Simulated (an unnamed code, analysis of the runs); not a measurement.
# Scatterers in a linear Ir chain, part 5 of 5

Aim: how strongly do single defects scatter electrons in this chain?

unnamed code; DFT PBE, plane waves, PAW; relaxation of a chain's period (the session's first sound run).

So far, conductance of the junction (G₀): step 4 (transmission between the leads) 2.41; step 7 (transmission) 3.15.

## 10. Transmission

This step: DFT PBE, plane waves, PAW; transmission of a junction in a chain (unnamed code).

The transmission is computed for this geometry in the same way.

Input file input.yaml:

```yaml
crystal:
  lattice:
    - [7.5, 0.0, 0.0]
    - [0.0, 7.5, 0.0]
    - [0.0, 0.0, 27.8460048445]
  atoms:
    - { symbol: Ir, position: [0.5, 0.5, 0.0], spin: 0.46 }
    - { symbol: Ir, position: [0.5, 0.5, 0.081986641], spin: 0.46 }
    - { symbol: Ir, position: [0.5, 0.5, 0.163973282], spin: 0.46 }
    - { symbol: Ir, position: [0.5, 0.5, 0.245959923], spin: 0.46 }
    - { symbol: Ir, position: [0.5, 0.5, 0.3247642355], spin: 0.3 }
    - { symbol: Ir, position: [0.5, 0.5, 0.4038988918], spin: 0.46 }
    - { symbol: Na, position: [0.5, 0.5, 0.5] }
    - { symbol: Ir, position: [0.5, 0.5, 0.5961011082], spin: 0.46 }
    - { symbol: Ir, position: [0.5, 0.5, 0.6752357645], spin: 0.3 }
    - { symbol: Ir, position: [0.5, 0.5, 0.754040077], spin: 0.46 }
    - { symbol: Ir, position: [0.5, 0.5, 0.836026718], spin: 0.46 }
    - { symbol: Ir, position: [0.5, 0.5, 0.918013359], spin: 0.46 }
magnetization:
  spin_polarized: true
kpoints:
  mp_grid: { grid: [1, 1, 5] }
scf:
  occupations: { method: fermi_dirac, width: 0.05 }
hamiltonian:
  xc: pbe
output:
  transmission:
    e_range: [-2, 2]
    de: 0.035
    kmesh: [1, 1]
    reduced_basis: true
    leads: [[11, 0]]
  dos: { projected: true, e_range: [-4, 3] }
  write_potential: true
  write_density: true
  volumetric_format: npy
```

Launch:

```sh
> dft run input.yaml --threads 4 --pin off --max-ram 8192MiB --backend cpu --events-out ev --progress --plain --runs-dir out
```

Numbers of over 12 decimals in the logs are rounded to 6 here.

The program printed:

```text
[...]
Crystal: 12 atoms, lattice volume = 1566.338 Å³
Basis set: ecut = 420 eV, 30661 PW (Γ)
Bands: 121, of which v1, the nominal top of the filled ones, is band 98 counted from 1 (97 counted from 0)
Symmetry: 16 space group operations
[...]
k-points: 3 of 5
[...]
Starting moments: Σ|m| = 4.74 μB on 11 of 12 sites
[...]
SCF iter   1: F=—  HF=-132725.032796 eV  |F-HF|=—  |Δ(HF+E_count)|=         —  Δρ=1.37e-2 (↑1.37e-2 ↓7.17e-3)  dr2=8.35e0  dr2_m=7.36e-1  M=7.034 μB ∫|m|=7.072 μB  β_m=0.30  ethr=3.10e-3  ⟨swp⟩=6.0  Hψ=2627  notcnv=0  defer=6
[...]
spin=Collinear: Resta preconditioning applied to the charge; magnetization (m = ρ↑ − ρ↓) channel mixes plain (no charge-response kernel on spin).
SCF iter   2: F=—  HF=-132727.919265 eV  |F-HF|=—  |Δ(HF+E_count)|=    2.89e0  Δρ=9.98e-3 (↑9.98e-3 ↓7.67e-3)  dr2=1.47e1  dr2_m=3.91e-1  M=6.730 μB ∫|m|=6.796 μB  β_m=0.32  ethr=3.10e-3  ⟨swp⟩=3.2  Hψ=913  notcnv=0  defer=30
[...]
SCF iter  19: F=-132731.699484 eV  HF=-132731.699484 eV  |F-HF|=1.25e-8  |Δ(HF+E_count)|=   3.00e-9  Δρ=4.10e-7 (↑2.68e-7 ↓4.10e-7)  dr2=1.42e-8  dr2_m=9.00e-10  M=6.084 μB ∫|m|=6.349 μB  ethr=1.00e-11  ⟨swp⟩=12.3  Hψ=2595  notcnv=0
SCF 1 converged in 19 iterations: F = -132731.699484 eV  dr2 = 1.42e-8
[...]
transmission: 70 of 420 steps passed
transmission: 105 of 420 steps passed
[...]
transmission: 420 of 420 steps passed
[...]
SCF converged after 19 iterations
Magnetization: 6.0840 μB (101.0420 up, 94.9580 down)
Absolute magnetization: 6.3427 μB (∫|ρ↑−ρ↓|, with the PAW one-centre terms)
[...]
Per-site moments (μB) at R_I (Å): [(0.241680, 0.941738), (0.455306, 0.941738), (0.563049, 0.941738), (0.275118, 0.905184), (0.300907, 0.905184), (0.463354, 0.908978), (-0.00184755, 1.103863), (0.463354, 0.908978), (0.300907, 0.905184), (0.275118, 0.905184), (0.563049, 0.941738), (0.455306, 0.941738)]
Free energy (F): -132731.699484 eV
[...]
Internal energy: -132731.525508 eV  (E = F + TS)
E sigma→0 (E₀):  -132731.612496 eV
Entropy (-TS):   -0.173976 eV (-14.498 meV/atom)
Fermi energy:    -2.239214 eV
[...]
--- Band table (eV; the first three rows and the last of 6) ---
  k-point 0 ↑: bands = [... 94 lower, -2.7248, -2.7017, -2.6310, -2.6191, -2.6034, -2.5407, -2.5356, -2.0919, ... 19 higher]
  k-point 1 ↑: bands = [... 94 lower, -2.7011, -2.6802, -2.6331, -2.6194, -2.6039, -2.5406, -2.5354, -2.0898, ... 19 higher]
  k-point 2 ↑: bands = [... 94 lower, -2.7001, -2.6374, -2.6200, -2.6048, -2.5405, -2.5351, -2.5226, -2.0861, ... 19 higher]
  k-point 2 ↓: bands = [... 94 lower, -2.2474, -2.2174, -2.1555, -2.1044, -2.0927, -2.0141, -2.0104, -1.7436, ... 19 higher]
--- Transmission ---
  basis      : 497 plane waves across, 35 finite elements along
  points     : 1, standing for a mesh of 1 x 1
[...]
filled         : 51.5 meV over the level at which it is neutral
    channels       : 4.000000e0 up, 6.000000e0 down
[...]
junction   : crystal 0 to crystal 0, 0.44 to 26.01 Å
    transmission   : 2.791059e-1 up, 3.361524e-1 down
[...]
conductance    : 4.2424e13 S/m² at 300 K (4.2427e13 on every other energy)
[...]
resistance     : 2.2101e-2 Ω µm² beyond half of each lead's own
```

Run time: 2 min. Hardware: 4 threads of Arm Neoverse V1, shared host; peak memory 3.6 GiB; 7.7 min of CPU time.

Numbers from this step:

| Quantity | Value |
| --- | --- |
| energy at zero smearing | -132731.6125 eV |
| total moment | 6.084 μB |
| absolute moment | 6.343 μB |
| transmission at the energy nearest the Fermi level, spin up | 0.2791 |
| transmission at the energy nearest the Fermi level, spin down | 0.3362 |
| step of the lead's Hamiltonian | 82 meV |
| conductance of the junction | 0.3080 G₀ |

The transmission by energy, zero at the Fermi level:

| energy (eV) | spin up | spin down |
| --- | --- | --- |
| -2.000 | 0.0664 | 0.0108 |
| -1.895 | 0.0534 | 0.0200 |
| -1.790 | 0.0501 | 0.0271 |
| -1.685 | 0.0546 | 0.0367 |
| -1.615 | 0.0601 | 0.0456 |
| -1.510 | 0.0749 | 0.0649 |
| -1.405 | 0.0961 | 0.0916 |
| -1.300 | 0.120 | 0.120 |
| -1.195 | 0.142 | 0.141 |
| -1.090 | 0.158 | 0.154 |
| -0.985 | 0.169 | 0.165 |
| -0.915 | 0.176 | 0.173 |
| -0.810 | 0.188 | 0.189 |
| -0.705 | 0.203 | 0.208 |
| -0.600 | 0.219 | 0.227 |
| -0.495 | 0.235 | 0.246 |
| -0.390 | 0.250 | 0.263 |
| -0.285 | 0.257 | 0.279 |
| -0.215 | 0.262 | 0.290 |
| -0.110 | 0.270 | 0.310 |
| -0.005 | 0.279 | 0.336 |
| 0.100 | 0.291 | 0.356 |
| 0.205 | 0.304 | 0.381 |
| 0.310 | 0.318 | 0.400 |
| 0.415 | 0.327 | 0.406 |
| 0.485 | 0.323 | 0.403 |
| 0.590 | 0.304 | 0.396 |
| 0.695 | 0.316 | 0.399 |
| 0.800 | 0.345 | 0.415 |
| 0.905 | 0.387 | 0.444 |
| 1.010 | 0.420 | 0.519 |
| 1.115 | 0.454 | 0.361 |
| 1.185 | 0.476 | 0.446 |
| 1.290 | 0.510 | 0.512 |
| 1.395 | 0.546 | 0.562 |
| 1.500 | 0.581 | 0.607 |
| 1.605 | 0.616 | 0.649 |
| 1.710 | 0.649 | 0.691 |
| 1.815 | 0.677 | 0.732 |
| 1.885 | 0.692 | 0.758 |

The open channels of the lead by energy, zero at the Fermi level:

| energy (eV) | spin up | spin down |
| --- | --- | --- |
| -2.00 | 4 | 4 |
| -1.90 | 4 | 4 |
| -1.79 | 4 | 4 |
| -1.69 | 5 | 4 |
| -1.58 | 6 | 4 |
| -1.48 | 6 | 4 |
| -1.37 | 6 | 6 |
| -1.23 | 6 | 6 |
| -1.12 | 6 | 6 |
| -1.02 | 6 | 6 |
| -0.92 | 6 | 6 |
| -0.81 | 6 | 6 |
| -0.70 | 6 | 6 |
| -0.60 | 6 | 6 |
| -0.49 | 6 | 6 |
| -0.39 | 6 | 6 |
| -0.28 | 6 | 6 |
| -0.18 | 6 | 6 |
| -0.07 | 4 | 6 |
| -0.01 | 4 | 6 |
| 0.07 | 4 | 6 |
| 0.17 | 4 | 6 |
| 0.28 | 4 | 4 |
| 0.38 | 4 | 4 |
| 0.48 | 4 | 4 |
| 0.59 | 4 | 4 |
| 0.69 | 4 | 4 |
| 0.80 | 4 | 4 |
| 0.91 | 3 | 4 |
| 1.01 | 3 | 4 |
| 1.11 | 3 | 3 |
| 1.22 | 3 | 3 |
| 1.36 | 3 | 3 |
| 1.47 | 3 | 3 |
| 1.57 | 3 | 3 |
| 1.68 | 3 | 3 |
| 1.78 | 3 | 3 |
| 1.89 | 3 | 3 |
| 1.99 | 3 | 3 |

Projected DOS an atom over height of the atomic layer and energy from the Fermi level. Layers: Ir Ir Ir Ir Ir Ir Na Ir Ir Ir Ir Ir (hydrogen named only where alone); broadened by a Gaussian of 0.15 eV, since few k-points sample the long cell.

Values in states/eV, 22 rows by 12 columns, each cell a mean:
```
0.15 0.35 0.74 0.93 0.83 0.52 0.04 0.52 0.83 0.93 0.74 0.35
0.33 0.74 1.23 1.30 1.25 0.80 0.09 0.80 1.25 1.30 1.23 0.74
0.48 0.79 0.94 0.85 1.00 0.64 0.27 0.64 1.00 0.85 0.94 0.79
1.48 1.28 0.77 1.07 1.59 1.13 0.44 1.13 1.59 1.07 0.77 1.28
2.39 1.91 1.18 1.51 2.13 1.80 0.25 1.80 2.13 1.51 1.18 1.91
2.08 2.15 2.02 1.46 1.99 2.74 0.08 2.74 1.99 1.46 2.02 2.15
2.27 2.11 2.61 1.39 1.83 3.64 0.19 3.64 1.83 1.39 2.61 2.11
3.26 3.22 3.60 2.64 2.50 4.47 0.32 4.47 2.50 2.64 3.60 3.22
2.25 3.10 2.88 2.75 1.70 4.28 0.23 4.28 1.70 2.75 2.88 3.10
2.50 2.53 2.96 2.89 1.01 3.65 0.22 3.65 1.01 2.89 2.96 2.53
4.37 2.98 3.08 2.90 1.15 3.36 0.24 3.36 1.15 2.90 3.08 2.98
4.20 2.36 3.52 2.94 3.05 2.79 0.17 2.79 3.05 2.94 3.52 2.36
2.20 2.60 2.56 2.01 3.47 1.58 0.09 1.58 3.47 2.01 2.56 2.60
1.54 2.82 1.65 2.92 3.38 2.00 0.07 2.00 3.38 2.92 1.65 2.82
0.76 2.64 0.87 3.19 2.17 2.43 0.14 2.43 2.17 3.19 0.87 2.64
0.42 1.15 0.60 1.69 1.05 1.37 0.16 1.37 1.05 1.69 0.60 1.15
1.26 0.23 1.07 0.90 0.54 0.98 0.05 0.98 0.54 0.90 1.07 0.23
1.25 0.10 1.01 0.63 0.37 0.79 0.00 0.79 0.37 0.63 1.01 0.10
0.21 0.43 0.65 0.12 0.27 0.30 0.00 0.30 0.27 0.12 0.65 0.43
0.30 1.26 1.67 0.20 0.74 0.74 0.02 0.74 0.74 0.20 1.67 1.26
0.89 0.95 1.52 0.39 0.68 0.94 0.04 0.94 0.68 0.39 1.52 0.95
2.01 1.19 0.56 0.25 0.61 0.49 0.02 0.49 0.61 0.25 0.56 1.19
```
Columns: height of the atomic layer (Å) from 0 to 25.6 (not evenly spaced); rows upwards: energy from the Fermi level (eV) from -3.98 to 1.47.

The conductance is 0.308 G₀, with 4 spin-up and 6 spin-down channels open in the lead. The lead's Hamiltonian steps by 82.0 meV, which the program calls too much for a lead. The largest term of the program's error estimate is 8 %.

## 11. Conductance and thermopower from T(E)

This step: Landauer integrals over the computed T(E), interpolated linearly between its energies (analysis of the runs above).

This step gave:

```
conductance at 300 K, interpolated from T(E) : 0.3080 G₀
thermopower at 300 K                         : -3.705 μV/K
Lorenz number over L0                        : 0.9982
spin polarisation of the transmission        : -9.311 %
```

T(E) held rigid; rough near sharp steps of T(E). Table of conductance at 300 K by shift of the leads' level:

| shift of the leads' level (eV) | conductance at 300 K (G₀) |
| --- | --- |
| -1.6 | 0.0556 |
| -1.4 | 0.0953 |
| -1.2 | 0.140 |
| -1.0 | 0.165 |
| -0.8 | 0.190 |
| -0.6 | 0.223 |
| -0.4 | 0.254 |
| -0.2 | 0.278 |
| 0.0 | 0.308 |
| 0.2 | 0.341 |
| 0.4 | 0.365 |
| 0.6 | 0.352 |
| 0.8 | 0.382 |
| 1.0 | 0.483 |
| 1.2 | 0.467 |
| 1.4 | 0.555 |
| 1.6 | 0.631 |

T(E) held rigid; rough near sharp steps of T(E). Table of thermopower at 300 K by shift of the leads' level:

shift of the leads' level (eV), thermopower at 300 K (μV/K) and a bar from the least value:
```
    -1.65      -16.1 ####
    -1.55      -19.7 
    -1.40      -18.6 #
    -1.30      -14.0 ######
    -1.20       -9.0 ###########
    -1.10       -5.8 ###############
    -0.95       -4.9 ################
    -0.85       -5.5 ###############
    -0.75       -5.9 ##############
    -0.65       -5.8 ###############
    -0.50       -4.7 ################
    -0.40       -3.9 #################
    -0.30       -3.1 #################
    -0.15       -3.6 #################
    -0.05       -3.9 #################
     0.05       -3.6 #################
     0.15       -3.9 #################
     0.30       -2.6 ##################
     0.40       -0.4 ####################
     0.50        1.8 #######################
     0.65       -1.6 ###################
     0.75       -4.4 ################
     0.85       -6.2 ##############
     0.95      -10.5 ##########
     1.10        8.9 ##############################
     1.20       -7.9 ############
     1.30       -6.2 ##############
     1.40       -5.2 ###############
     1.55       -4.4 ################
     1.65       -4.0 ################
```

The two levels move by half the bias each and T(E) is held rigid. Current from the zero-bias T(E) against bias:

| bias (V) | current from the zero-bias T(E) (μA) |
| --- | --- |
| 0.000 | 0 |
| 0.100 | 2.39 |
| 0.200 | 4.77 |
| 0.300 | 7.16 |
| 0.400 | 9.55 |
| 0.500 | 12.0 |
| 0.600 | 14.4 |
| 0.700 | 16.8 |
| 0.800 | 19.2 |
| 0.900 | 21.6 |
| 1.000 | 23.9 |
| 1.100 | 26.2 |
| 1.200 | 28.5 |
| 1.300 | 30.7 |
| 1.400 | 32.9 |
| 1.500 | 35.1 |
| 1.600 | 37.3 |
| 1.700 | 39.5 |
| 1.800 | 41.8 |
| 1.900 | 44.1 |
| 2.000 | 46.5 |

The thermopower is -3.70 μV/K. The Lorenz ratio is 1.00, where the Wiedemann-Franz law gives 1. Moving the level by up to 0.1 eV either way gives -3.9 to -3.6 μV/K.

## 12. The same system on other settings: hamiltonian.dispersion = "d4"

This step: DFT PBE, plane waves, PAW; transmission of a junction in a chain; changed: hamiltonian.dispersion = "d4" (unnamed code).

System of this step: linear Ir chain, one atom moved sideways, not relaxed. The cell holds 12 atoms: 12 Ir. Its edges and angles: a = 7.500 Å, b = 7.500 Å, c = 27.396 Å, α = 90.0°, β = 90.0°, γ = 90.0°. Regions: held atoms, 8 atoms (8 Ir); free atoms, 4 atoms (4 Ir). Vacuum lies along a and b. The structure's axis is c.

The atoms of the transmission run (one atom moved sideways, not relaxed) are kept and the input is varied, to see whether the result depends on it. The ELF is not written this time.

input.yaml, the sections that differ from step 10:

```yaml
crystal:
  lattice:
    - [7.5, 0.0, 0.0]
    - [0.0, 7.5, 0.0]
    - [0.0, 0.0, 27.3960048445]
  atoms:
    - { symbol: Ir, position: [0.5, 0.5, 0.0], spin: 0.46 }
    - { symbol: Ir, position: [0.5, 0.5, 0.083333333], spin: 0.46 }
    - { symbol: Ir, position: [0.5, 0.5, 0.166666667], spin: 0.46 }
    - { symbol: Ir, position: [0.5, 0.5, 0.25], spin: 0.46 }
    - { symbol: Ir, position: [0.5, 0.5, 0.333333333], spin: 0.46 }
    - { symbol: Ir, position: [0.5, 0.5, 0.416666667], spin: 0.46 }
    - { symbol: Ir, position: [0.66, 0.5, 0.5], spin: 0.46 }
    - { symbol: Ir, position: [0.5, 0.5, 0.583333333], spin: 0.46 }
    - { symbol: Ir, position: [0.5, 0.5, 0.666666667], spin: 0.46 }
    - { symbol: Ir, position: [0.5, 0.5, 0.75], spin: 0.46 }
    - { symbol: Ir, position: [0.5, 0.5, 0.833333333], spin: 0.46 }
    - { symbol: Ir, position: [0.5, 0.5, 0.916666667], spin: 0.46 }
hamiltonian:
  xc: pbe
  dispersion: d4
# magnetization, kpoints, scf, output: as in step 10
```

The program printed:

```text
[...]
Crystal: 12 atoms, lattice volume = 1541.025 Å³
Basis set: ecut = 420 eV, 30211 PW (Γ)
Bands: 126, of which v1, the nominal top of the filled ones, is band 102 counted from 1 (101 counted from 0)
Symmetry: 4 space group operations
[...]
k-points: 3 of 5
[...]
Starting moments: Σ|m| = 5.52 μB on 12 of 12 sites
[...]
SCF iter  14: F=-143179.088660 eV  HF=-143179.088660 eV  |F-HF|=4.13e-9  |Δ(HF+E_count)|=   3.14e-9  Δρ=5.24e-7 (↑3.26e-7 ↓5.24e-7)  dr2=8.49e-9  dr2_m=1.62e-9  M=8.307 μB ∫|m|=8.485 μB  ethr=2.94e-11  ⟨swp⟩=12.5  Hψ=2663  notcnv=0
SCF 1 converged in 14 iterations: F = -143179.088660 eV  dr2 = 8.49e-9
[...]
transmission: 68 of 408 steps passed
transmission: 102 of 408 steps passed
[...]
transmission: 408 of 408 steps passed
[...]
SCF converged after 14 iterations
Magnetization: 8.3069 μB (106.1534 up, 97.8466 down)
Absolute magnetization: 8.4781 μB (∫|ρ↑−ρ↓|, with the PAW one-centre terms)
[...]
Per-site moments (μB) at R_I (Å): [(0.293110, 0.941738), (0.500458, 0.941738), (0.617250, 0.941738), (0.374837, 0.941738), (0.319878, 0.941738), (0.583866, 0.941738), (0.973430, 1.063905), (0.583866, 0.941738), (0.319878, 0.941738), (0.374837, 0.941738), (0.617250, 0.941738), (0.500458, 0.941738)]
Free energy (F): -143179.088660 eV
[...]
Internal energy: -143178.881574 eV  (E = F + TS)
E sigma→0 (E₀):  -143178.985117 eV
Entropy (-TS):   -0.207086 eV (-17.257 meV/atom)
Fermi energy:    -2.289029 eV
[...]
--- Band table (eV; the first three rows and the last of 6) ---
  k-point 0 ↑: bands = [... 98 lower, -2.7722, -2.6908, -2.6839, -2.6162, -2.6142, -2.6097, -2.5482, -2.4550, ... 20 higher]
  k-point 1 ↑: bands = [... 98 lower, -2.7754, -2.7011, -2.6895, -2.6257, -2.6172, -2.5788, -2.5420, -2.5015, ... 20 higher]
  k-point 2 ↑: bands = [... 98 lower, -2.7386, -2.6902, -2.6655, -2.6300, -2.6222, -2.6066, -2.5537, -2.4482, ... 20 higher]
  k-point 2 ↓: bands = [... 98 lower, -2.2819, -2.2565, -2.1465, -2.1332, -2.0650, -2.0512, -2.0260, -1.8925, ... 20 higher]
--- Transmission ---
  basis      : 497 plane waves across, 34 finite elements along
  points     : 1, standing for a mesh of 1 x 1
[...]
filled         : 0.6 meV over the level at which it is neutral
    channels       : 4.000000e0 up, 6.000000e0 down
[...]
junction   : crystal 0 to crystal 0, 0.44 to 25.56 Å
    transmission   : 1.338928e0 up, 3.506208e0 down
[...]
conductance    : 3.3164e14 S/m² at 300 K (3.3136e14 on every other energy)
[...]
resistance     : 1.4138e-3 Ω µm² beyond half of each lead's own
```

Run time: 2.1 min. Hardware: 4 threads; peak memory 4 GiB; 7.9 min of CPU time.

Numbers from this step:

```yaml
energy_at_zero_smearing: -143178.9851 eV
total_moment: 8.307 μB
absolute_moment: 8.478 μB
transmission_at_the_energy_nearest_the_fermi_level_spin_up: 1.339
transmission_at_the_energy_nearest_the_fermi_level_spin_down: 3.506
step_of_the_lead_s_hamiltonian: 104.4 meV
conductance_of_the_junction: 2.408 G₀
```

Transmission against energy, zero at the Fermi level:

| energy (eV) | spin up | spin down |
| --- | --- | --- |
| -2.000 | 2.24 | 1.08 |
| -1.895 | 2.53 | 1.20 |
| -1.790 | 2.56 | 1.38 |
| -1.685 | 2.63 | 1.55 |
| -1.615 | 2.89 | 1.69 |
| -1.510 | 3.08 | 1.97 |
| -1.405 | 3.14 | 2.31 |
| -1.300 | 3.42 | 2.63 |
| -1.230 | 3.52 | 2.78 |
| -1.195 | 3.59 | 2.74 |
| -1.160 | 3.61 | 2.72 |
| -1.090 | 3.58 | 1.30 |
| -0.985 | 3.47 | 2.98 |
| -0.915 | 3.51 | 2.99 |
| -0.810 | 3.55 | 3.09 |
| -0.705 | 3.32 | 3.10 |
| -0.600 | 2.87 | 3.11 |
| -0.495 | 2.41 | 3.15 |
| -0.390 | 3.01 | 3.23 |
| -0.285 | 2.30 | 3.36 |
| -0.215 | 1.78 | 3.45 |
| -0.110 | 1.47 | 3.55 |
| -0.075 | 1.41 | 3.58 |
| -0.005 | 1.34 | 3.51 |
| 0.100 | 1.28 | 3.27 |
| 0.205 | 1.25 | 3.24 |
| 0.310 | 1.26 | 2.72 |
| 0.415 | 1.26 | 2.09 |
| 0.485 | 1.22 | 1.88 |
| 0.590 | 1.11 | 1.68 |
| 0.695 | 1.07 | 1.53 |
| 0.800 | 1.06 | 1.41 |
| 0.905 | 1.08 | 1.33 |
| 1.010 | 1.10 | 1.28 |
| 1.115 | 1.11 | 1.14 |
| 1.185 | 1.12 | 1.11 |
| 1.290 | 1.12 | 1.09 |
| 1.395 | 1.11 | 1.09 |
| 1.500 | 1.10 | 1.09 |
| 1.605 | 1.08 | 1.09 |
| 1.710 | 1.06 | 1.11 |
| 1.815 | 1.03 | 1.13 |
| 1.885 | 1.00 | 1.14 |

Open channels of the lead against energy, zero at the Fermi level:

| energy (eV) | spin up | spin down |
| --- | --- | --- |
| -2.00 | 4 | 3 |
| -1.90 | 4 | 4 |
| -1.79 | 4 | 4 |
| -1.69 | 6 | 4 |
| -1.58 | 6 | 4 |
| -1.48 | 6 | 4 |
| -1.37 | 6 | 4 |
| -1.23 | 6 | 6 |
| -1.12 | 6 | 6 |
| -1.02 | 6 | 6 |
| -0.92 | 6 | 6 |
| -0.81 | 6 | 6 |
| -0.70 | 6 | 6 |
| -0.60 | 6 | 6 |
| -0.49 | 6 | 6 |
| -0.39 | 6 | 6 |
| -0.28 | 6 | 6 |
| -0.18 | 6 | 6 |
| -0.07 | 4 | 6 |
| -0.01 | 4 | 6 |
| 0.07 | 4 | 6 |
| 0.17 | 4 | 6 |
| 0.28 | 4 | 4 |
| 0.38 | 4 | 4 |
| 0.48 | 4 | 4 |
| 0.59 | 4 | 4 |
| 0.69 | 4 | 4 |
| 0.80 | 4 | 4 |
| 0.91 | 3 | 4 |
| 1.01 | 3 | 4 |
| 1.11 | 3 | 3 |
| 1.22 | 3 | 3 |
| 1.36 | 3 | 3 |
| 1.47 | 3 | 3 |
| 1.57 | 3 | 3 |
| 1.68 | 3 | 3 |
| 1.78 | 3 | 3 |
| 1.89 | 3 | 3 |
| 1.99 | 3 | 3 |

It took 2.1 min against 2.1 min for the run it varies, and the conductance is 2.41 G₀ against 2.41 G₀.

The total moment, absolute moment, transmission at the energy nearest the Fermi level, spin up and transmission at the energy nearest the Fermi level, spin down stay within 0.2 % plus 0.001 of the run it varies.

## 13. What came out

```json
{
 "conductance of the perfect wire": "5.00 G₀",
 "conductance, one atom moved sideways, not relaxed": "2.41 G₀",
 "thermopower, one atom moved sideways, not relaxed": "3.91 μV/K",
 "spin polarisation of T at the Fermi level, one atom moved sideways, not relaxed": "-44.7 %",
 "conductance, two Ir replaced by Ni, 3 periods apart": "3.15 G₀",
 "thermopower, two Ir replaced by Ni, 3 periods apart": "6.52 μV/K",
 "conductance, one Ir replaced by Na": "0.308 G₀",
 "thermopower, one Ir replaced by Na": "-3.70 μV/K"
}
```

In words: The lowest conductance comes with one Ir replaced by Na (0.308 G₀) and the highest with two Ir replaced by Ni, 3 periods apart (3.15 G₀). With one atom moved sideways, not relaxed, 48 % of the conductance of that run's own lead (5.00 G₀) is left. With two Ir replaced by Ni, 3 periods apart, 63 % of the conductance of that run's own lead (5.00 G₀) is left. With one Ir replaced by Na, 6 % of the conductance of that run's own lead (5.00 G₀) is left, so it blocks most of the current. Transport is coherent and elastic here: the atoms are frozen, so scattering by vibrations plays no part. The free region is short: held atoms still bear up to 2.2 eV/Å after a relaxation, and in that cell it isn't centred on the defect. Spin-orbit coupling is left out, which matters for the bands of heavy atoms. No search over magnetic orders was made; another may lie lower. In 4 runs the program finds the step of the lead's Hamiltonian too large, so longer leads may change the transmission. One term of the program's error estimate for a conductance, of a junction or of the perfect wire, reaches 24 % in this session. For the perfect chain only parallel moments were started; its antiparallel and spiral orders were not tested. The lead's cell of one atom keeps the chain straight and evenly spaced; a zigzag or dimerised form may lie lower.

[Logs are printed without paths, hosts, clocks, repeated set-up lines and the standing remarks that a program may print on its own settings, such as how far it seeks lower states.]

[Hosts, paths, dates, database ids (printed as entryN), source tags and the programs' standing remarks are cut or masked in the printed files.]
